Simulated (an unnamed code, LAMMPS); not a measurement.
**A faulty run on aqueous Na+ and BF4-, 5.0 mol of salt per kg of water at 300 K (78 atoms)**

Program: the unnamed code. The cell: 2 B, 8 F, 22 O, 44 H and 2 Na.

Contents of input.yaml:

```yaml
crystal:
  lattice:
    - [9.29395, 0.0, 0.0]
    - [0.0, 9.29395, 0.0]
    - [0.0, 0.0, 9.29395]
  atoms:
    - { symbol: B, position: [0.68222, 0.50279, 0.21653] }
    - { symbol: F, position: [0.57493, 0.45382, 0.31111] }
    - { symbol: F, position: [0.6188, 0.56236, 0.09311] }
    - { symbol: F, position: [0.75536, 0.37884, 0.17716] }
    - { symbol: F, position: [0.78984, 0.59845, 0.26052] }
    - { symbol: B, position: [0.4606, 0.83195, 0.24719] }
    - { symbol: F, position: [0.40463, 0.69925, 0.22223] }
    - { symbol: F, position: [0.57212, 0.84362, 0.34267] }
    - { symbol: F, position: [0.33799, 0.92014, 0.3005] }
    - { symbol: F, position: [0.49247, 0.9193, 0.12237] }
    - { symbol: O, position: [0.37725, 0.22172, 0.18715] }
    - { symbol: H, position: [0.44111, 0.1526, 0.13498] }
    - { symbol: H, position: [0.33174, 0.17214, 0.2711] }
    - { symbol: O, position: [0.62033, 0.25418, 0.96598] }
    - { symbol: H, position: [0.64509, 0.31816, 0.04887] }
    - { symbol: H, position: [0.52726, 0.2862, 0.92251] }
    - { symbol: O, position: [0.87833, 0.94768, 0.2295] }
    - { symbol: H, position: [0.97034, 0.91606, 0.18355] }
    [... 54 atom lines left out ...]
    - { symbol: H, position: [0.3563, 0.15153, 0.53274] }
    - { symbol: O, position: [0.49707, 0.27955, 0.5421] }
    - { symbol: H, position: [0.47152, 0.34936, 0.61989] }
    - { symbol: H, position: [0.58482, 0.3141, 0.49031] }
    - { symbol: Na, position: [0.80398, 0.78771, 0.43285] }
    - { symbol: Na, position: [0.35672, 0.47771, 0.17514] }
kpoints:
  mp_grid: { grid: [1, 1, 1] }
hamiltonian:
  xc: pbe
  dispersion: d3bj
scf:
  occupations: { method: fixed }
  eigensolver: { kind: { support_functions: { accuracy: medium, radius: 1.5 } } }
  max_iter: 100
output:
  forces: true
```

Run with:

```
dft run input.yaml --threads 4 --pin off --max-ram 8192MiB --backend cpu --events-out ev --progress --plain --runs-dir out
```

What it wrote:

```text
Warning: scf.eigensolver.kind.support_functions: disabling space-group detection — the functions' gradient is summed over unrotated k-points, so no spatial operation reduces the k-mesh or symmetrises the density; time reversal is kept, so that k and −k are solved as one point where they differ and the mesh holds both, and exact exchange and, on two spinor components, a DFT+U term hold to it where the run has them: [...]
Warning: basis.ecutwfc = 631 eV, auto-derived: no grid that the accuracy of the support functions lays serves the files at the lower one that their records recommend; a deck with other species or settings can derive another value
settings of this run that can trade accuracy for cost: scf.eigensolver.kind.support_functions [...]
Engine: dft, aarch64-unknown-linux-gnu
Pseudopotentials: kind: paw
Pseudopotential: B, paw, valence charge 3, recommended cutoff 420 eV (normal), B.paw
Pseudopotential: F, paw, valence charge 7, recommended cutoff 420 eV (normal), F.paw
Pseudopotential: O, paw, valence charge 6, recommended cutoff 420 eV (normal), O.paw
Pseudopotential: H, paw, valence charge 1, recommended cutoff 420 eV (normal), H.paw
Pseudopotential: Na, paw, valence charge 9, recommended cutoff 420 eV (normal), Na.paw
[... 5 lines on functional and potentials left out ...]
Error: SCF: the radius of support functions is under 3.26 Å, the least for these sites at the functions' level (scf.eigensolver.kind.support_functions.accuracy). Use scf.eigensolver.kind: auto, or type scf.eigensolver.kind.support_functions.radius at least as long, [...]
```

Run time: 4.3 s. Hardware: 4 threads of Arm Neoverse V2, shared host; peak memory 0.32 GiB.

**Question.** What is wrong with this input, and how is it mended?

A radius far too short: support_functions.accuracy = "medium" and support_functions.radius = 1.5.

The fix is to leave the radius at the level's default.

The run ended with an error.

[Logs are printed without paths, hosts, clocks, repeated set-up lines and the standing remarks that a program may print on its own settings, such as how far it seeks lower states.]

[Hosts, paths, dates, database ids (printed as entryN), source tags and the programs' standing remarks are cut or masked in the printed files.]
